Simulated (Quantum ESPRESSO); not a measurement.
# Carriers in NaMgBr3 (invented, perovskite type), part 4 of 6

How do electrons and holes move in NaMgBr3 (invented, perovskite type)? Find the band edges, their curvature and the transport coefficients against doping.

Quantum ESPRESSO 7.5; DFT PBE, scalar-relativistic, plane waves, GBRV ultrasoft pseudopotentials.

So far, gap on the ground-state mesh (eV): step 2 (a first look on a coarse mesh) 2.64; step 3 (relaxing cell and atoms, occupations fixed, SCF threshold …) 2.74. The relaxed cell has a = 5.311 Å (conventional setting).

**5. Bands over the whole zone**

A mesh of 10×10×10 points at fixed density shows where the extrema lie and feeds the interpolation.

The input, nscf.in:

```
&control
  verbosity = 'high'
   calculation = 'nscf'
   prefix = 'x'
   outdir = './tmp'
   pseudo_dir = './pseudo'
/
&system
  nbnd = 31
   ibrav = 0
   nat = 5
   ntyp = 3
   ecutwfc = 45.0
   ecutrho = 270.0
   occupations = 'fixed'
/
&electrons
  diago_full_acc = .true.
  diago_thr_init = 1.0d-9
   conv_thr = 1.0d-12
   mixing_beta = 0.7
   electron_maxstep = 100
/
ATOMIC_SPECIES
 Na     22.9898  Na.upf
 Mg     24.3050  Mg.upf
 Br     79.9040  Br.upf
CELL_PARAMETERS angstrom
     5.311130899    0.000000000    0.000000000
     0.000000000    5.311130899    0.000000000
     0.000000000    0.000000000    5.311130899
ATOMIC_POSITIONS crystal
 Na     0.000000000   0.000000000   0.000000000
 Mg     0.500000000   0.500000000   0.500000000
 Br     0.500000000   0.500000000   0.000000000
 Br     0.500000000   0.000000000   0.500000000
 Br     0.000000000   0.500000000   0.500000000
K_POINTS automatic
 10 10 10 0 0 0
```

The run is started by

```bash
OMP_NUM_THREADS=1 mpirun -n 4 pw.x -nk 4 -in nscf.in > nscf.out
```

The program printed:

```text
[banner, memory and clock lines left out]
Program PWSCF v.7.5

     Atomic positions and unit cell read from directory:
     ./tmp/x.save/

     Message from routine setup:
     using ibrav=0 with symmetry is DISCOURAGED, use correct ibrav instead

     G-vector sticks info

     bravais-lattice index     =            0
     lattice parameter (alat)  =      10.0366  a.u.
     unit-cell volume          =    1011.0150 (a.u.)^3
     number of atoms/cell      =            5
     number of atomic types    =            3
     number of electrons       =        40.00
     number of Kohn-Sham states=           31
     kinetic-energy cutoff     =      45.0000  Ry
     charge density cutoff     =     270.0000  Ry
     Exchange-correlation=  SLA  PW   PBX  PBC
                           (   1   4   3   4   0   0   0)

     celldm(1)=  10.036583  celldm(2)=   0.000000  celldm(3)=   0.000000
     celldm(4)=   0.000000  celldm(5)=   0.000000  celldm(6)=   0.000000

     crystal axes: (cart. coord. in units of alat)
               a(1) = (   1.000000   0.000000   0.000000 )
               a(2) = (   0.000000   1.000000   0.000000 )
               a(3) = (   0.000000   0.000000   1.000000 )

     reciprocal axes: (cart. coord. in units 2 pi/alat)
               b(1) = (  1.000000  0.000000  0.000000 )
               b(2) = (  0.000000  1.000000  0.000000 )
               b(3) = (  0.000000  0.000000  1.000000 )

     PseudoPot. # 1 for Na read from file:
     ./pseudo/Na.upf
     Pseudo is Ultrasoft, Zval =  9.0
     Using radial grid of  819 points,  5 beta functions with:
                l(1) =   0
                l(2) =   0
                l(3) =   1
                l(4) =   1
                l(5) =   2
     Q(r) pseudized with  8 coefficients,  rinner =    1.250   1.250   1.250
                                                       1.250   1.250

     PseudoPot. # 2 for Mg read from file:
     ./pseudo/Mg.upf
     Pseudo is Ultrasoft, Zval = 10.0
     Using radial grid of  821 points,  7 beta functions with:
                l(1) =   0
                l(2) =   0
                l(3) =   0
                l(4) =   1
                l(5) =   1
                l(6) =   2
                l(7) =   2
     Q(r) pseudized with  8 coefficients,  rinner =    1.200   1.200   1.200
                                                       1.200   1.200

     PseudoPot. # 3 for Br read from file:
     ./pseudo/Br.upf
     Pseudo is Ultrasoft + core correction, Zval =  7.0
     Using radial grid of  879 points,  6 beta functions with:
                l(1) =   0
                l(2) =   0
                l(3) =   1
                l(4) =   1
                l(5) =   2
                l(6) =   2
     Q(r) pseudized with  8 coefficients,  rinner =    1.100   1.100   1.100
                                                       1.100   1.100

     atomic species   valence    mass     pseudopotential
     Na                9.00    22.98980     Na( 1.00)
     Mg               10.00    24.30500     Mg( 1.00)
     Br                7.00    79.90400     Br( 1.00)

     48 Sym. Ops., with inversion, found

   Cartesian axes

     site n.     atom                  positions (alat units)
         1        Na     tau(   1) = (   0.0000000   0.0000000   0.0000000  )
         2        Mg     tau(   2) = (   0.5000000   0.5000000   0.5000000  )
         3        Br     tau(   3) = (   0.5000000   0.5000000   0.0000000  )
         4        Br     tau(   4) = (   0.5000000   0.0000000   0.5000000  )
         5        Br     tau(   5) = (   0.0000000   0.5000000   0.5000000  )

   Crystallographic axes

     site n.     atom                  positions (cryst. coord.)
         1        Na     tau(   1) = (  0.0000000  0.0000000  0.0000000  )
         2        Mg     tau(   2) = (  0.5000000  0.5000000  0.5000000  )
         3        Br     tau(   3) = (  0.5000000  0.5000000  0.0000000  )
         4        Br     tau(   4) = (  0.5000000  0.0000000  0.5000000  )
         5        Br     tau(   5) = (  0.0000000  0.5000000  0.5000000  )

     number of k points=    56
                       cart. coord. in units 2pi/alat
        k(    1) = (   0.0000000   0.0000000   0.0000000), wk =   0.0020000
        k(    2) = (   0.0000000   0.0000000   0.1000000), wk =   0.0120000
        k(    3) = (   0.0000000   0.0000000   0.2000000), wk =   0.0120000
        k(    4) = (   0.0000000   0.0000000   0.3000000), wk =   0.0120000
        k(    5) = (   0.0000000   0.0000000   0.4000000), wk =   0.0120000
        k(    6) = (   0.0000000   0.0000000  -0.5000000), wk =   0.0060000
        [...]

                       cryst. coord.
        k(    1) = (   0.0000000   0.0000000   0.0000000), wk =   0.0020000
        k(    2) = (   0.0000000   0.0000000   0.1000000), wk =   0.0120000
        k(    3) = (   0.0000000   0.0000000   0.2000000), wk =   0.0120000
        k(    4) = (   0.0000000   0.0000000   0.3000000), wk =   0.0120000
        k(    5) = (   0.0000000   0.0000000   0.4000000), wk =   0.0120000
        k(    6) = (   0.0000000   0.0000000  -0.5000000), wk =   0.0060000
        [...]

     Dense  grid:    75445 G-vectors     FFT dimensions: (  54,  54,  54)

     Smooth grid:    41347 G-vectors     FFT dimensions: (  45,  45,  45)

     Dynamical RAM for                 wfc:       2.44 MB

     Dynamical RAM for     wfc (w. buffer):       2.44 MB

     Dynamical RAM for           str. fact:       3.45 MB

     Dynamical RAM for           local pot:       0.00 MB

     Dynamical RAM for          nlocal pot:       6.76 MB

     Dynamical RAM for                qrad:       5.28 MB

     Dynamical RAM for          rho,v,vnew:       7.06 MB

     Dynamical RAM for           G-vectors:       4.63 MB

     Dynamical RAM for          h,s,v(r/c):       0.18 MB

     Dynamical RAM for          <psi|beta>:       0.04 MB

     Dynamical RAM for                 psi:       4.88 MB

     Dynamical RAM for                hpsi:       4.88 MB

     Dynamical RAM for                spsi:       4.88 MB

     Dynamical RAM for      wfcinit/wfcrot:       4.90 MB

     Dynamical RAM for           addusdens:      60.72 MB

     The potential is recalculated from file :
     ./tmp/x.save/charge-density

     Starting wfcs are   22 randomized atomic wfcs +    9 random wfcs

     Band Structure Calculation
     Davidson diagonalization with overlap

     Computing kpt #:     1  of    14 on this pool

     Computing kpt #:     2  of    14 on this pool

     Computing kpt #:     3  of    14 on this pool

     Computing kpt #:     4  of    14 on this pool

     Computing kpt #:     5  of    14 on this pool

     Computing kpt #:     6  of    14 on this pool

     Computing kpt #:     7  of    14 on this pool

     Computing kpt #:     8  of    14 on this pool

     Computing kpt #:     9  of    14 on this pool

     Computing kpt #:    10  of    14 on this pool

     Computing kpt #:    11  of    14 on this pool

     Computing kpt #:    12  of    14 on this pool

     Computing kpt #:    13  of    14 on this pool

     Computing kpt #:    14  of    14 on this pool

     ethr =  1.00E-09,  avg # of iterations = 38.7

     End of band structure calculation

          k = 0.0000 0.0000 0.0000 (  5137 PWs)   bands (ev):

   -73.1657 -49.7445 -39.9291 -39.9291 -39.9291 -21.6438 -21.6438 -21.6438
   -11.9337 -11.1797 -11.1797  -1.2288  -1.2288  -1.2288   1.0765   1.0765
     1.0765   1.3437   1.3437   1.3437   4.6162   5.0798   8.9198   8.9198
     8.9198   8.9254   8.9254  11.3746  11.3746  11.3746  13.5030

          k = 0.0000 0.0000 0.1000 (  5137 PWs)   bands (ev):

   -73.1657 -49.7445 -39.9291 -39.9291 -39.9291 -21.6438 -21.6438 -21.6438
   -11.9183 -11.1962 -11.1791  -1.2126  -1.2064  -1.2064   1.0503   1.0503
     1.0549   1.2028   1.3194   1.3194   4.8067   5.1920   8.8903   8.9552
     9.0137   9.0137   9.0544  11.2999  11.3000  11.3000  13.2416

          k = 0.0000 0.0000 0.2000 (  5177 PWs)   bands (ev):

   -73.1657 -49.7445 -39.9292 -39.9291 -39.9291 -21.6439 -21.6438 -21.6438
   -11.8742 -11.2432 -11.1776  -1.1615  -1.1440  -1.1440   0.8697   0.9570
     0.9570   0.9996   1.2792   1.2792   5.2722   5.5281   8.7291   9.0561
     9.2484   9.2484   9.4226  11.1958  11.1958  11.2333  12.3218

          k = 0.0000 0.0000 0.3000 (  5166 PWs)   bands (ev):

   -73.1657 -49.7445 -39.9292 -39.9291 -39.9291 -21.6440 -21.6438 -21.6438
   -11.8081 -11.3129 -11.1758  -1.0738  -1.0569  -1.0569   0.4911   0.8069
     0.8069   0.9337   1.2588   1.2588   5.8316   6.0692   8.3633   9.2020
     9.4889   9.4889   9.9695  11.1679  11.2700  11.2700  11.4571

     [... levels at further points cut ...]
          k =-0.5000-0.5000-0.5000 (  5232 PWs)   bands (ev):

   -73.1657 -49.7445 -39.9292 -39.9292 -39.9292 -21.6440 -21.6440 -21.6440
   -11.4066 -11.4066 -11.4066  -2.9126  -0.5158  -0.5158  -0.5158   0.7609
     0.7609   1.8720   1.8720   1.8720   5.7578   7.7250   7.7250   7.7250
    10.6645  10.6645  10.6645  11.5305  11.6847  11.6847  11.6847

     highest occupied, lowest unoccupied level (ev):     1.8720    4.6162

     XML data file, pseudopotentials, collected wavefunctions
```

The job ended after 20 s (4 MPI ranks of Intel Xeon Platinum 8488C (Sapphire Rapids), shared host; peak memory 0.13 GiB; 79 s of CPU time).

Numbers from this step:

```yaml
gap_on_the_band_mesh: 2.744 eV
```

**6. Bands along a path**

The levels are followed along a path through the zone.

A path through the symmetry points, for the eye.

bands.in, as its differences from nscf.in of step 5:

```diff
@@ -2,3 +2,3 @@
   verbosity = 'high'
-   calculation = 'nscf'
+   calculation = 'bands'
    prefix = 'x'
@@ -37,3 +37,12 @@
  Br     0.000000000   0.500000000   0.500000000
-K_POINTS automatic
- 10 10 10 0 0 0
+K_POINTS crystal
+ 50
+   0.000000000  0.000000000  0.000000000 1
+   0.000000000  0.062500000  0.000000000 1
+   0.000000000  0.125000000  0.000000000 1
+   0.000000000  0.187500000  0.000000000 1
+   0.000000000  0.250000000  0.000000000 1
+   0.000000000  0.312500000  0.000000000 1
+   0.000000000  0.375000000  0.000000000 1
+   0.000000000  0.437500000  0.000000000 1
+      [... 42 more points cut here ...]
```

The run is started by

```bash
OMP_NUM_THREADS=1 mpirun -n 4 pw.x -nk 4 -in bands.in > bands.out
```

The program printed:

```text
[banner, memory and clock lines left out]
Program PWSCF v.7.5

     Atomic positions and unit cell read from directory:
     ./tmp/x.save/

     Message from routine setup:
     using ibrav=0 with symmetry is DISCOURAGED, use correct ibrav instead

     G-vector sticks info

     bravais-lattice index     =            0
     lattice parameter (alat)  =      10.0366  a.u.
     unit-cell volume          =    1011.0150 (a.u.)^3
     number of atoms/cell      =            5
     number of atomic types    =            3
     number of electrons       =        40.00
     number of Kohn-Sham states=           31
     kinetic-energy cutoff     =      45.0000  Ry
     charge density cutoff     =     270.0000  Ry
     Exchange-correlation=  SLA  PW   PBX  PBC
                           (   1   4   3   4   0   0   0)

     celldm(1)=  10.036583  celldm(2)=   0.000000  celldm(3)=   0.000000
     celldm(4)=   0.000000  celldm(5)=   0.000000  celldm(6)=   0.000000

     crystal axes: (cart. coord. in units of alat)
               a(1) = (   1.000000   0.000000   0.000000 )
               a(2) = (   0.000000   1.000000   0.000000 )
               a(3) = (   0.000000   0.000000   1.000000 )

     reciprocal axes: (cart. coord. in units 2 pi/alat)
               b(1) = (  1.000000  0.000000  0.000000 )
               b(2) = (  0.000000  1.000000  0.000000 )
               b(3) = (  0.000000  0.000000  1.000000 )

     PseudoPot. # 1 for Na read from file:
     ./pseudo/Na.upf
     Pseudo is Ultrasoft, Zval =  9.0
     Using radial grid of  819 points,  5 beta functions with:
                l(1) =   0
                l(2) =   0
                l(3) =   1
                l(4) =   1
                l(5) =   2
     Q(r) pseudized with  8 coefficients,  rinner =    1.250   1.250   1.250
                                                       1.250   1.250

     PseudoPot. # 2 for Mg read from file:
     ./pseudo/Mg.upf
     Pseudo is Ultrasoft, Zval = 10.0
     Using radial grid of  821 points,  7 beta functions with:
                l(1) =   0
                l(2) =   0
                l(3) =   0
                l(4) =   1
                l(5) =   1
                l(6) =   2
                l(7) =   2
     Q(r) pseudized with  8 coefficients,  rinner =    1.200   1.200   1.200
                                                       1.200   1.200

     PseudoPot. # 3 for Br read from file:
     ./pseudo/Br.upf
     Pseudo is Ultrasoft + core correction, Zval =  7.0
     Using radial grid of  879 points,  6 beta functions with:
                l(1) =   0
                l(2) =   0
                l(3) =   1
                l(4) =   1
                l(5) =   2
                l(6) =   2
     Q(r) pseudized with  8 coefficients,  rinner =    1.100   1.100   1.100
                                                       1.100   1.100

     atomic species   valence    mass     pseudopotential
     Na                9.00    22.98980     Na( 1.00)
     Mg               10.00    24.30500     Mg( 1.00)
     Br                7.00    79.90400     Br( 1.00)

     48 Sym. Ops., with inversion, found

   Cartesian axes

     site n.     atom                  positions (alat units)
         1        Na     tau(   1) = (   0.0000000   0.0000000   0.0000000  )
         2        Mg     tau(   2) = (   0.5000000   0.5000000   0.5000000  )
         3        Br     tau(   3) = (   0.5000000   0.5000000   0.0000000  )
         4        Br     tau(   4) = (   0.5000000   0.0000000   0.5000000  )
         5        Br     tau(   5) = (   0.0000000   0.5000000   0.5000000  )

   Crystallographic axes

     site n.     atom                  positions (cryst. coord.)
         1        Na     tau(   1) = (  0.0000000  0.0000000  0.0000000  )
         2        Mg     tau(   2) = (  0.5000000  0.5000000  0.5000000  )
         3        Br     tau(   3) = (  0.5000000  0.5000000  0.0000000  )
         4        Br     tau(   4) = (  0.5000000  0.0000000  0.5000000  )
         5        Br     tau(   5) = (  0.0000000  0.5000000  0.5000000  )

     number of k points=    50
                       cart. coord. in units 2pi/alat
        k(    1) = (   0.0000000   0.0000000   0.0000000), wk =   0.0400000
        k(    2) = (   0.0000000   0.0625000   0.0000000), wk =   0.0400000
        k(    3) = (   0.0000000   0.1250000   0.0000000), wk =   0.0400000
        k(    4) = (   0.0000000   0.1875000   0.0000000), wk =   0.0400000
        k(    5) = (   0.0000000   0.2500000   0.0000000), wk =   0.0400000
        k(    6) = (   0.0000000   0.3125000   0.0000000), wk =   0.0400000
        [...]

                       cryst. coord.
        k(    1) = (   0.0000000   0.0000000   0.0000000), wk =   0.0400000
        k(    2) = (   0.0000000   0.0625000   0.0000000), wk =   0.0400000
        k(    3) = (   0.0000000   0.1250000   0.0000000), wk =   0.0400000
        k(    4) = (   0.0000000   0.1875000   0.0000000), wk =   0.0400000
        k(    5) = (   0.0000000   0.2500000   0.0000000), wk =   0.0400000
        k(    6) = (   0.0000000   0.3125000   0.0000000), wk =   0.0400000
        [...]

     Dense  grid:    75445 G-vectors     FFT dimensions: (  54,  54,  54)

     Smooth grid:    41347 G-vectors     FFT dimensions: (  45,  45,  45)

     Dynamical RAM for                 wfc:       2.44 MB

     Dynamical RAM for     wfc (w. buffer):       2.44 MB

     Dynamical RAM for           str. fact:       3.45 MB

     Dynamical RAM for           local pot:       0.00 MB

     Dynamical RAM for          nlocal pot:       6.76 MB

     Dynamical RAM for                qrad:       5.28 MB

     Dynamical RAM for          rho,v,vnew:       7.06 MB

     Dynamical RAM for           G-vectors:       4.63 MB

     Dynamical RAM for          h,s,v(r/c):       0.18 MB

     Dynamical RAM for          <psi|beta>:       0.04 MB

     Dynamical RAM for                 psi:       4.88 MB

     Dynamical RAM for                hpsi:       4.88 MB

     Dynamical RAM for                spsi:       4.88 MB

     Dynamical RAM for      wfcinit/wfcrot:       4.90 MB

     Dynamical RAM for           addusdens:      60.72 MB

     The potential is recalculated from file :
     ./tmp/x.save/charge-density

     Starting wfcs are   22 randomized atomic wfcs +    9 random wfcs

     Band Structure Calculation
     Davidson diagonalization with overlap

     Computing kpt #:     1  of    13 on this pool

     Computing kpt #:     2  of    13 on this pool

     Computing kpt #:     3  of    13 on this pool

     Computing kpt #:     4  of    13 on this pool

     Computing kpt #:     5  of    13 on this pool

     Computing kpt #:     6  of    13 on this pool

     Computing kpt #:     7  of    13 on this pool

     Computing kpt #:     8  of    13 on this pool

     Computing kpt #:     9  of    13 on this pool

     Computing kpt #:    10  of    13 on this pool

     Computing kpt #:    11  of    13 on this pool

     Computing kpt #:    12  of    13 on this pool

     Computing kpt #:    13  of    13 on this pool

     ethr =  1.00E-09,  avg # of iterations = 38.5

     End of band structure calculation

          k = 0.0000 0.0000 0.0000 (  5137 PWs)   bands (ev):

   -73.1657 -49.7445 -39.9291 -39.9291 -39.9291 -21.6438 -21.6438 -21.6438
   -11.9337 -11.1797 -11.1797  -1.2288  -1.2288  -1.2288   1.0765   1.0765
     1.0765   1.3437   1.3437   1.3437   4.6162   5.0798   8.9198   8.9198
     8.9198   8.9254   8.9254  11.3746  11.3746  11.3746  13.5030

          k = 0.0000 0.0625 0.0000 (  5137 PWs)   bands (ev):

   -73.1657 -49.7445 -39.9291 -39.9291 -39.9291 -21.6438 -21.6438 -21.6438
   -11.9277 -11.1862 -11.1795  -1.2225  -1.2200  -1.2200   1.0667   1.0667
     1.0678   1.2863   1.3334   1.3334   4.6933   5.1237   8.9130   8.9337
     8.9574   8.9574   8.9762  11.3414  11.3423  11.3423  13.3929

          k = 0.0000 0.1250 0.0000 (  5137 PWs)   bands (ev):

   -73.1657 -49.7445 -39.9291 -39.9291 -39.9291 -21.6438 -21.6438 -21.6438
   -11.9098 -11.2053 -11.1788  -1.2033  -1.1942  -1.1942   1.0340   1.0340
     1.0435   1.1313   1.3086   1.3086   4.9049   5.2550   8.8659   8.9748
     9.0631   9.0631   9.1256  11.2684  11.2684  11.2716  13.1188

          k = 0.0000 0.1875 0.0000 (  5177 PWs)   bands (ev):

   -73.1657 -49.7445 -39.9292 -39.9291 -39.9291 -21.6439 -21.6438 -21.6438
   -11.8811 -11.2359 -11.1778  -1.1700  -1.1536  -1.1536   0.9165   0.9727
     0.9727   1.0077   1.2833   1.2833   5.2058   5.4738   8.7597   9.0404
     9.2153   9.2153   9.3651  11.2030  11.2030  11.2318  12.4692

     [... levels at further points cut ...]
          k = 0.5000 0.5000 0.0000 (  5216 PWs)   bands (ev):

   -73.1657 -49.7445 -39.9292 -39.9292 -39.9292 -21.6440 -21.6440 -21.6438
   -11.4447 -11.4158 -11.4158  -1.9993  -0.6116  -0.6054   0.4851   0.4851
     0.6443   0.6443   0.7468   1.8593   7.1259   8.6588   8.6588   8.7649
     8.8233   9.1515   9.1515  11.0236  11.7459  11.7485  11.7485

     XML data file, pseudopotentials, collected wavefunctions
```

The job ended after 18 s (4 MPI ranks; peak memory 0.12 GiB; 73 s of CPU time).

The electronic bands at the labelled points (eV, zero at the Fermi or highest occupied level of the dense run; v1 is the highest filled band, c1 the lowest empty one):

```
    point     v4     v3     v2     v1    c1    c2    c3    c4
        Γ  -0.80  -0.53  -0.53  -0.53  2.74  3.21  7.05  7.05
  halfway  -0.99  -0.91  -0.61  -0.61  3.68  3.91  6.70  7.25
        X  -1.26  -1.01  -0.62  -0.62  4.99  5.04  5.57  7.54
  halfway  -1.25  -0.90  -0.83  -0.38  5.16  5.50  6.23  7.17
        M  -1.23  -1.23  -1.12  -0.01  5.25  6.79  6.79  6.89
  halfway  -1.02  -0.83  -0.81  -0.44  4.25  4.49  7.02  7.15
        Γ  -0.80  -0.53  -0.53  -0.53  2.74  3.21  7.05  7.05
  halfway  -1.56  -0.43  -0.43  -0.43  4.59  4.73  6.29  7.51
        R  -1.11   0.00   0.00   0.00  3.89  5.85  5.85  5.85
  halfway  -1.31  -0.53  -0.42  -0.30  4.75  5.60  6.60  6.68
        X  -1.26  -1.01  -0.62  -0.62  4.99  5.04  5.57  7.54
jump to R  -1.11   0.00   0.00   0.00  3.89  5.85  5.85  5.85
  halfway  -1.12  -0.42  -0.42  -0.01  4.39  6.28  6.28  6.46
        M  -1.23  -1.23  -1.12  -0.01  5.25  6.79  6.79  6.89
```

The path shows an indirect gap of 2.74 eV (valence top at R, conduction bottom at Γ). The least direct gap is 3.27 eV.

(Part 4 of 6 ends here.)

[Launcher and loader lines and one remark on files are left out of these logs.]

[Logs are printed without paths, hosts, clocks, repeated set-up lines and the standing remarks that a program may print on its own settings, such as how far it seeks lower states.]

[Hosts, paths, dates, database ids (printed as entryN), source tags and the programs' standing remarks are cut or masked in the printed files.]
